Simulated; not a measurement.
**BiCl (built on the sites of a database entry of InCl): phonon inputs changed**

Aim: a phonon run on BiCl (built on the sites of a database entry of InCl) at the usual settings, then tests of other inputs against it.

Program: an electronic-structure code. Level of theory: DFT PBE+D3(BJ), scalar-relativistic, plane waves, PAW. Results are calculated unless marked as measured.

The structure was built from a prototype and need not be the compound's stable phase.

## 1. The starting structure

The structure is orthorhombic, space group Cmcm (No. 63). Conventional cell: a = 5.005 Å, b = 12.866 Å, c = 3.512 Å, α = 90.00°, β = 90.00°, γ = 90.00°. Nearest to Bi lie 4 Cl at 3.08 Å and 2 Bi at 3.13 Å. Nearest to Cl lie 4 Bi at 3.08 Å. Farther neighbours and most contacts between anions are not listed.

## 2. Zone-centre response

The cell comes from relaxations at this level that are not shown. The zone centre comes first: it holds the modes that light can see, as far as symmetry allows. No field response is asked, since the mesh shows no gap.

input.yaml

```yaml
crystal:
  lattice:
    - [2.5025059948, -6.4328910364, 0.0]
    - [2.5025059948, 6.4328910364, 0.0]
    - [0.0, 0.0, 3.5121800591]
  atoms:
    - { symbol: Bi, position: [0.3994189981, 0.6005810019, 0.75] }
    - { symbol: Bi, position: [0.6005810019, 0.3994189981, 0.25] }
    - { symbol: Cl, position: [0.867677037, 0.132322963, 0.25] }
    - { symbol: Cl, position: [0.132322963, 0.867677037, 0.75] }
kpoints:
  mp_grid: { grid: [12, 12, 12] }
hamiltonian:
  xc: pbe
  dispersion: d3bj
scf:
  occupations: { method: methfessel_paxton, width: 0.2 }
output:
  eigenvalues: true
phonons:
  method: dfpt
```

Run with:

```sh
$ dft run input.yaml --threads 4 --pin off --max-ram 14336MiB --backend cpu --events-out ev --progress --plain --runs-dir out
```

Numbers of over 12 decimals in the logs are rounded to 6 here.

The program printed:

```text
zone centre: on kpoints.mp_grid the ground state, and the responses unless they are solved on pairs of k-points, stand on 301 of the mesh's 1728 k-points, reduced under 4 symmetry operations, with k and −k counted as one. Each operation leaves every solved displacement unchanged or reverses it
Engine: dft, x86_64-unknown-linux-gnu
Pseudopotentials: kind: paw
Pseudopotential: Bi, paw, valence charge 15, recommended cutoff 420 eV (normal), Bi.paw
Pseudopotential: Cl, paw, valence charge 7, recommended cutoff 420 eV (normal), Cl.paw
Functional definition: PBE
  parameter kappa = 0.804
  parameter beta = 0.066725
  exchange = pbe_x(kappa = kappa, mu = beta*pi^2/3)
  correlation = pbe_c(beta = beta)
Crystal: 4 atoms, lattice volume = 113.081 Å³
Basis set: ecut = 420 eV, 2227 PW (Γ), exchange–correlation on 96×96×48 points (8 copies of the dense FFT grid, shifted against one another)
Bands: 27, of which v1, the nominal top of the filled ones, is band 22 counted from 1 (21 counted from 0)
Symmetry: 8 space group operations
k-points: 301 of 1728 (irreducible under 4 space group operations, time reversal used)
Non-local potential: Bi, projectors of the file, l = 0: 2, l = 1: 2, l = 2: 2, l = 3: 2
Non-local potential: Cl, projectors of the file, l = 0: 2, l = 1: 2, l = 2: 2
PAW form: soft (Blöchl's): semilocal exchange-correlation on the pseudo side does not see the compensation charge
PAW one-centre angular grid: Bi, 590 points (default); XC on 64 Gauss nodes
PAW one-centre angular grid: Cl, 110 points (default); XC on 64 Gauss nodes
Initial density: superposition of atomic densities (neutral atoms: chi_scale 0, normalization atom), corrected by the library's trained network
Initial wavefunctions: pseudopotential atomic-orbital guess
Functional: x = pbe(κ = 0.804, μ = 0.219515), c = pbe(β = 0.066725)
SCF iter   1: F=—  HF=-26954.908452 eV  |F-HF|=—  |Δ(HF+E_count)|=         —  Δρ=2.46e-3  dr2=1.58e-2  ethr=1.77e-3  ⟨swp⟩=6.8  Hψ=38127  notcnv=0
preconditioner: auto → LDOS  [metal: Δε(μ)=0.004 eV  Ē_g=9.385 eV  σ=0.200 eV  W_gap=0.02  n_scr=26 (ndim 8)  ℏωp=17.1 eV  f_vac=0.013  D(μ)=2.60/eV (n_scr^D=18)  β→1.0]
SCF iter   2: F=—  HF=-26954.905234 eV  |F-HF|=—  |Δ(HF+E_count)|=   3.22e-3  S|Δr|=    0.00e0  Δρ=1.96e-3  dr2=8.21e-3  ethr=3.58e-5  ⟨swp⟩=2.0  Hψ=17199  notcnv=0
SCF iter   3: F=—  HF=-26954.903316 eV  |F-HF|=—  |Δ(HF+E_count)|=   1.92e-3  S|Δr|=    0.00e0  Δρ=3.79e-4  dr2=3.97e-4  ethr=1.87e-5  ⟨swp⟩=2.0  Hψ=14701  notcnv=0
SCF iter   4: F=—  HF=-26954.903269 eV  |F-HF|=—  |Δ(HF+E_count)|=   4.69e-5  S|Δr|=    0.00e0  Δρ=9.76e-5  dr2=1.91e-5  ethr=9.03e-7  ⟨swp⟩=3.0  Hψ=15821  notcnv=0
SCF iter   5: F=—  HF=-26954.903275 eV  |F-HF|=—  |Δ(HF+E_count)|=   6.45e-6  S|Δr|=    0.00e0  Δρ=3.96e-5  dr2=1.89e-6  ethr=4.35e-8  ⟨swp⟩=2.0  Hψ=14699  notcnv=0
SCF iter   6: F=—  HF=-26954.903273 eV  |F-HF|=—  |Δ(HF+E_count)|=   2.32e-6  S|Δr|=    0.00e0  Δρ=8.55e-6  dr2=9.95e-8  ethr=4.30e-9  ⟨swp⟩=2.0  Hψ=14693  notcnv=0
SCF iter   7: F=—  HF=-26954.903273 eV  |F-HF|=—  |Δ(HF+E_count)|=   5.26e-8  S|Δr|=    0.00e0  Δρ=2.62e-6  dr2=8.25e-9  ethr=2.26e-10  ⟨swp⟩=3.0  Hψ=16014  notcnv=0
SCF iter   8: F=—  HF=-26954.903273 eV  |F-HF|=—  |Δ(HF+E_count)|=  3.02e-10  S|Δr|=    0.00e0  Δρ=8.85e-7  dr2=9.80e-10  ethr=1.87e-11  ⟨swp⟩=2.0  Hψ=14695  notcnv=0
SCF iter   9: F=—  HF=-26954.903273 eV  |F-HF|=—  |Δ(HF+E_count)|=  1.86e-10  S|Δr|=    0.00e0  Δρ=2.14e-7  dr2=4.89e-11  ethr=2.23e-12  ⟨swp⟩=2.0  Hψ=14700  notcnv=0
SCF iter  10: F=-26954.903273 eV  HF=-26954.903273 eV  |F-HF|=1.09e-11  |Δ(HF+E_count)|=  1.82e-11  S|Δr|=    0.00e0  Δρ=4.40e-8  dr2=1.52e-12  ethr=1.00e-12  ⟨swp⟩=7.3  Hψ=41333  notcnv=0
SCF 1 converged in 10 iterations: F = -26954.903273 eV  dr2 = 1.52e-12
  greatest PAW one-centre occupation: 0.989 electrons in one spin orbital (limit 2), on the Bi atom at site 1 (counted from 0), in its partial waves of l = 2
DFPT response loops at Γ: preconditioner auto → Kerker (q_TF=auto, 2.331 Å⁻¹) (partly filled bands, converged f_vac=0.015); β = 1.00, the filter's whole step (`scf.mixing.beta` (0.50) is not read by the response loops under this deck's `scf.mixing.preconditioner`; to damp them name `kerker` or `kerker_dos`, under which they read `scf.mixing.beta`, and type it under 1.00, their step now; both keys bind the ground state too); Broyden in place of MSR1
SCF converged after 10 iterations
Stability not checked: this state was not tested for a lower state beside it, because cold or Methfessel-Paxton smearing, or corrected tetrahedra, fill the levels in a way that the test cannot read (fill_not_monotonic; see scf.lower_state_search)
Free energy (F): -26954.903273 eV
Harris-Foulkes:  -26954.903273 eV  (|F-HF|=1.09e-11)
Internal energy: -26954.895206 eV  (E = F + TS)
E sigma→0 (E₀):  -26954.901256 eV
Entropy (-TS):   -0.008067 eV (-2.017 meV/atom)
Fermi energy:    8.317861 eV
Step filling:    the computed levels leave a gap of 0.0008 eV = 0.0 smearing widths at the electron count; against every level under it full and every level over it empty, smearing changes F+E_penalty+E_count by -5.225 meV and its σ→0 estimate by -3.209 meV
--- Per-component energies (eV) ---
  E_band       = -265.824926
  E_kinetic    = 924.938273
  E_local      = -3683.076324  (includes V_loc(G=0)·N_el)
  E_nonlocal   = 1178.391092
  E_hartree    = 1205.543715
  E_xc         = -517.087712
  E_vxc        = -532.560291  (∫ρ·V_xc dr)
  E_paw        = -22643.591660  (= ΣΔE_a)
  E_vpaw       = -564.604386  (= ΣTr[D̂ρ^β])
  E_aug_tail   = -0.000685  (compensation charges beyond the density's cutoff)
  E_ewald      = -3418.680352
  E_disp       = -1.331553  (pairwise vdW)
  E_smearing   = -0.008067  (= −TS)
  E_closure    = 0.000000  (closes the sum)
  Σ components = -26954.903273   (vs F -26954.903273, Δ=0.00e0)
--- Band table (eV; the first three rows and the last of 301) ---
  k-point 0: bands = [... 18 lower, 5.2464, 5.3932, 7.1261, 9.5650, 10.5390, 11.0437, 11.4568, 12.9080, ... 1 higher]
  k-point 1: bands = [... 18 lower, 5.2358, 5.2777, 7.2141, 9.4788, 9.5149, 11.2125, 11.5536, 12.0382, ... 1 higher]
  k-point 2: bands = [... 18 lower, 4.8727, 5.2777, 7.4207, 8.1433, 9.2231, 10.5216, 10.5804, 11.6849, ... 1 higher]
  k-point 300: bands = [... 18 lower, 4.7954, 4.7954, 5.3481, 5.3481, 8.0839, 8.0839, 9.4146, 9.4146, ... 1 higher]
--- Phonons (Γ-DFPT): 6 representative perturbations + reference, on 301 of 1728 k-points (Σ response iterations 18) ---
  k mesh reduced under 4 symmetry operations, with k and −k counted as one. Each operation leaves every solved displacement unchanged or reverses it
  ASR residual: 5.420e-5 → 0.000e0 eV/Å²; symmetrization residual: 1.202e-5 eV/Å²
  pairwise dispersion correction: d3bj (s6 = 1.0, s8 = 0.7875, a1 = 0.4289, a2_bohr = 4.4407), with the weights of each atom's references fixed at the reference crystal's, and the forces and stress that the weights' published response gives there kept as a pressure on the atom's counted neighbours (hamiltonian.dispersion)
  ASR residual per site (eV/Å²): 9.24e-6 9.24e-6 5.42e-5 5.42e-5
  Γ frequencies (cm⁻¹): -47.17 -45.09 0.00 0.00 0.00 13.20 56.85 73.93 78.84 107.84 119.59 120.14
  non-analytic LO–TO correction: not included (Born effective charges unavailable; polar crystals: no LO–TO splitting at Γ)
```

The job ended after 2.1 min (4 threads of Intel Xeon Platinum 8223CL at 3.00GHz (Skylake/Cascade Lake), shared host; peak memory 3.3 GiB).

This step gave:

* volume per atom: 28.27 Å³
* gap on the k-mesh: 0 eV
* sum-rule residual before enforcement: 5.42e-5 eV/Å²
* point group: mmm
* highest optical mode at the zone centre (no LO-TO term): 120.1 cm⁻¹
* lowest optical zone-centre mode: -47.17 cm⁻¹

Patterns of degenerate modes are one choice out of their space. Modes at Γ, with each element's share of the kinetic energy (negative means imaginary):

```csv
mode,frequency (cm⁻¹),symmetry,Bi %,Cl %
1,-47.2,B1u,15,85
2,-45.1,B3g,1,99
3,0.0,acoustic,85,15
4,0.0,acoustic,86,14
5,0.0,acoustic,85,15
6,13.2,B1g,58,42
7,56.9,B3g,99,1
8,73.9,B1g,42,58
9,78.8,B2u,15,85
10,107.8,Ag,41,59
11,119.6,Ag,59,41
12,120.1,B3u,15,85
```

Displacements in mode 1 (-47.2 cm⁻¹), the largest set to 1:
```
Bi1  0.00  0.00 -0.17
Bi2  0.00  0.00 -0.17
Cl3  0.00  0.00  1.00
Cl4  0.00  0.00  1.00
```

Displacements in mode 8 (73.9 cm⁻¹), the largest set to 1:
```
Bi1 -0.35  0.00  0.00
Bi2  0.35  0.00  0.00
Cl3  1.00  0.00  0.00
Cl4 -1.00  0.00  0.00
```

Before it was imposed, the acoustic sum rule was missed by 5.4e-5 eV/Å². Small misses are needed for a sound result but don't prove that mesh and cutoff are converged. The lowest optical mode is imaginary, 47.2i cm⁻¹, so the energy falls along it.

## 3. Response at finite wavevector

Stability and thermal properties need the whole zone. Linear response on a 2×2×2 q mesh gives force constants as far as a supercell of that size would.

Edit input.yaml of step 2 so:

```diff
@@ -21 +21,10 @@
   method: dfpt
+  qmesh: [2, 2, 2]
+  temperatures: { t_max: 1000, t_step: 50 }
+  qpath:
+    path:
+      - [[0.0, 0.0, 0.0], [-0.5, 0.5, 0.0], [-0.28783362, 0.71216638, 0.0]]
+      - [[0.28783362, 0.28783362, 0.0], [0.0, 0.0, 0.0], [0.0, 0.0, 0.5], [0.28783362, 0.28783362, 0.5]]
+      - [[-0.28783362, 0.71216638, 0.5], [-0.5, 0.5, 0.5], [-0.5, 0.5, 0.0]]
+      - [[0.0, 0.0, 0.0], [0.0, 0.5, 0.0], [0.0, 0.5, 0.5], [0.0, 0.0, 0.5], [-0.5, 0.5, 0.5]]
+    npoints: 10
```

The program printed:

```text
Warning: phonons: the dynamical matrix that this run interpolates holds no multipole term above the dipole-dipole one, and a site of this crystal is no centre of inversion, so its interpolated transverse optical and acoustic branches and sound speeds can stay off near Gamma, and the density of states and the thermodynamics with them. What a run solves at a wave vector of phonons.qpoints, Gamma apart, where the deck admits one, is free of this, and under fd what a larger phonons.supercell samples
[...]
Crystal: 4 atoms, lattice volume = 113.081 Å³
Basis set: ecut = 420 eV, 2227 PW (Γ), exchange–correlation on 96×96×48 points (8 copies of the dense FFT grid, shifted against one another)
Bands: 27, of which v1, the nominal top of the filled ones, is band 22 counted from 1 (21 counted from 0)
Symmetry: 8 space group operations
k-points: 301 of 1728
[...]
SCF iter   1: F=—  HF=-26954.908452 eV  |F-HF|=—  |Δ(HF+E_count)|=         —  Δρ=2.46e-3  dr2=1.58e-2  ethr=1.77e-3  ⟨swp⟩=6.8  Hψ=38127  notcnv=0
[...]
SCF iter  10: F=-26954.903273 eV  HF=-26954.903273 eV  |F-HF|=1.09e-11  |Δ(HF+E_count)|=  1.82e-11  S|Δr|=    0.00e0  Δρ=4.40e-8  dr2=1.52e-12  ethr=1.00e-12  ⟨swp⟩=7.3  Hψ=41333  notcnv=0
SCF 1 converged in 10 iterations: F = -26954.903273 eV  dr2 = 1.52e-12
[...]
iter 1 solved again at ethr=2.27e-7 eV; its pass at ethr=3.10e-3 eV (dr2=9.98e-5 eV) is discarded
SCF iter   1: F=—  HF=-26954.903275 eV  |F-HF|=—  |Δ(HF+E_count)|=         —  Δρ=6.52e-7  dr2=2.85e-10  ethr=2.27e-7  ⟨swp⟩=3.3  Hψ=63019  notcnv=0
eigensolver tolerance schedule: the retry pair's looser diagonalisation over-reported the residual by 350202.41 of it (diagonalisation noise at an unbounded share of the residual, at the tolerance the schedule requests for it); recorded, not acted on — ethr = c·dr2/N_el stays at c = 1.0e-1
[...]
SCF iter   2: F=—  HF=-26954.903273 eV  |F-HF|=—  |Δ(HF+E_count)|=   1.58e-6  S|Δr|=    0.00e0  Δρ=9.29e-7  dr2=6.43e-10  ethr=1.00e-12  ⟨swp⟩=4.2  Hψ=25623  notcnv=0
[...]
SCF iter   5: F=-26954.903273 eV  HF=-26954.903273 eV  |F-HF|=0.00e0  |Δ(HF+E_count)|=  2.18e-11  S|Δr|=    0.00e0  Δρ=7.86e-8  dr2=4.00e-12  ethr=1.00e-12  ⟨swp⟩=3.0  Hψ=23226  notcnv=0
SCF 2 converged in 5 iterations: F = -26954.903273 eV  dr2 = 4.00e-12
phonons: the bands overlap, so this run is a metal and interpolates without the dipole-dipole term. If the crystal is really an insulator or semiconductor, its LO-TO splitting is missing
NSCF: frozen V_eff on 301 k-points
WARN: eigensolver did not converge in 91 slots of this pass, the one above among them; of largest residual over every band (k=299): 1 band(s) unlocked (lowest unlocked band 26, counted from 0; max residual 3.84e-3 eV among the unlocked bands, 3.84e-3 eV over every band); of lowest unlocked band (k=3): band 26
[...]
DFPT response loops at q = (0, 0, 0) (fractional): preconditioner auto → Kerker (q_TF=auto, 2.331 Å⁻¹) (partly filled bands, converged f_vac=0.015); β = 1.00, the filter's whole step (`scf.mixing.beta` (0.50) is not read by the response loops under this deck's `scf.mixing.preconditioner`; to damp them name `kerker` or `kerker_dos`, under which they read `scf.mixing.beta`, and type it under 1.00, their step now; both keys bind the ground state too); Broyden in place of MSR1
[...]
SCF converged after 10 iterations
[...]
Free energy (F): -26954.903273 eV
[...]
Internal energy: -26954.895206 eV  (E = F + TS)
E sigma→0 (E₀):  -26954.901256 eV
Entropy (-TS):   -0.008067 eV (-2.017 meV/atom)
Fermi energy:    8.317861 eV
[...]
--- Band table (eV; the first three rows and the last of 301) ---
  k-point 0: bands = [... 18 lower, 5.2464, 5.3932, 7.1261, 9.5650, 10.5390, 11.0437, 11.4568, 12.9080, ... 1 higher]
  k-point 1: bands = [... 18 lower, 5.2358, 5.2777, 7.2141, 9.4788, 9.5149, 11.2125, 11.5536, 12.0382, ... 1 higher]
  k-point 2: bands = [... 18 lower, 4.8727, 5.2777, 7.4207, 8.1433, 9.2231, 10.5216, 10.5804, 11.6849, ... 1 higher]
  k-point 300: bands = [... 18 lower, 4.7954, 4.7954, 5.3481, 5.3481, 8.0839, 8.0839, 9.4146, 9.4146, ... 1 higher]
--- Phonons (Γ-DFPT): 6 representative perturbations + reference (Σ response iterations 18) ---
  ASR residual: 5.380e-5 → 0.000e0 eV/Å²; symmetrization residual: 1.215e-5 eV/Å²
[...]
ASR residual per site (eV/Å²): 8.93e-6 8.93e-6 5.38e-5 5.38e-5
[...]
--- Phonons (arbitrary-q DFPT): 6 irreducible q on the 2×2×2 mesh ---
  q = [0.0000, 0.0000, 0.0000] (star 1, of the zone-centre solve; hermiticity 4.48e-6, symmetrization 1.36e-13): -47.17 -45.09 -0.00 0.00 0.00 13.20 56.85 73.93 78.84 107.84 119.59 120.14
  q = [0.0000, 0.0000, -0.5000] (star 1, 6 solved perturbations on 301 of 1728 k-point pairs; hermiticity 7.31e-6, symmetrization 7.85e-8): -32.90 -32.90 36.88 36.88 67.38 67.38 72.50 72.50 82.17 82.17 150.37 150.37
[...]
sum rule: each row above includes the acoustic sum rule's correction from the zone centre's row sums; it moved no ω² by more than (0.64 cm⁻¹)²
  mesh force constants: q→R imaginary residual 1.23e-17; ASR residual 5.380e-5 → 0.000e0 eV/Å²; symmetrization residual 4.441e-16 eV/Å²
  interpolated dispersion: 114 rows × 12 modes
  density of states and harmonic sums: on the 14×14×18 q-mesh, interpolated from the force constants of a 2×2×2 supercell (no non-analytic term)
  largest difference from the sums on the solved wave vectors: F 1.70e-1 eV, S 2.39e-4 and C_V 7.31e-5 eV/K
  zero-point energy: 0.047521 eV/cell   skipped modes (ω ≤ 0): 1292, of them read as no rigid motion or as one in doubt: 1289 (2.195e0 modes/cell left out, lowest -91.19 cm⁻¹)   left out of the sums: 1.83e-1 of the cell's modes: C_V's classical limit lies that fraction below 3 k_B per atom; for a crystal, a wire or a layer, F and S can be off by more, and a phonons.interpolated_qmesh denser along its periods is the remedy for the sampling
```

The job ended after 15 min (4 threads; peak memory 4.4 GiB; 58 min of CPU time).

Numbers from this step:

```yaml
sum_rule_residual_before_enforcement: 5.38e-5 eV/Å²
lowest_frequency_on_the_path: -91.19 cm⁻¹
highest_frequency_on_the_path_or_at_a_solved_wavevector: 151.7 cm⁻¹
lowest_mode_on_the_q_mesh_acoustic_modes_at_gamma_apart: -91.19 cm⁻¹
```

Frequencies (cm⁻¹) solved at each irreducible wavevector; negative means imaginary. Frequencies by wavevector, by row:

```csv
q in reciprocal lattice units,star,mode 1,mode 2,mode 3,mode 4,mode 10,mode 11,mode 12
0 0 0,1,-47.2,-45.1,0,0,107.8,119.6,120.1
0 0 -0.5,1,-32.9,-32.9,36.9,36.9,82.2,150.4,150.4
0 -0.5 0,2,-91.2,-81.1,-79.7,-15,102.5,124.8,126.3
0 -0.5 -0.5,2,-28.8,-28.8,7.5,7.5,135.1,142.1,142.1
-0.5 -0.5 0,1,-51.8,-42.4,-6.8,7.1,105.3,114.5,115.2
-0.5 -0.5 -0.5,1,-39.7,-39.7,25.7,25.7,85.7,151.7,151.7
```

Symmetry leaves 6 wavevectors to solve. The lowest mode among them, the acoustic zeros apart, lies at q = (0, -0.5, 0) and is imaginary, 91.2i cm⁻¹, so the energy falls along it.

## 4. Test: a supercell key

The change under test: a supercell key. Against the base run the input also has no q mesh and a cap on SCF iterations.

input.yaml, the sections that differ from step 3:

```yaml
scf:
  occupations: { method: methfessel_paxton, width: 0.2 }
  max_iter: 50
phonons:
  method: dfpt
  supercell: [2, 2, 2]
# crystal, kpoints, hamiltonian, output: as in step 3
```

The program printed:

```text
Error: invalid value for `phonons.supercell`: set with method: dfpt — a finite-displacement knob: the key is read under method: fd alone, which displaces atoms in that supercell; dfpt displaces nothing. How far the force constants reach is set under fd by supercell's repeats or qmesh's divisions, and under dfpt by the divisions of qmesh, the mesh of wave vectors that it solves, the costly one; without qmesh dfpt forms no density of states and no thermodynamic sums. Remove supercell
```

Run time: 0.03 s. Hardware: 4 threads; peak memory 0.041 GiB.

The input was rejected at the start.

The program's message: “Error: invalid value for `phonons.supercell`: set with method: dfpt — a finite-displacement knob: the key is read under method: fd alone, which displaces atoms in that supercell; dfpt displaces nothin …”

The fault put into the input: a supercell asked of linear response.

[end of part 1 of 2]

[Logs are printed without paths, hosts, clocks, repeated set-up lines and the standing remarks that a program may print on its own settings, such as how far it seeks lower states.]

[Hosts, paths, dates, database ids (printed as entryN), source tags and the programs' standing remarks are cut or masked in the printed files.]
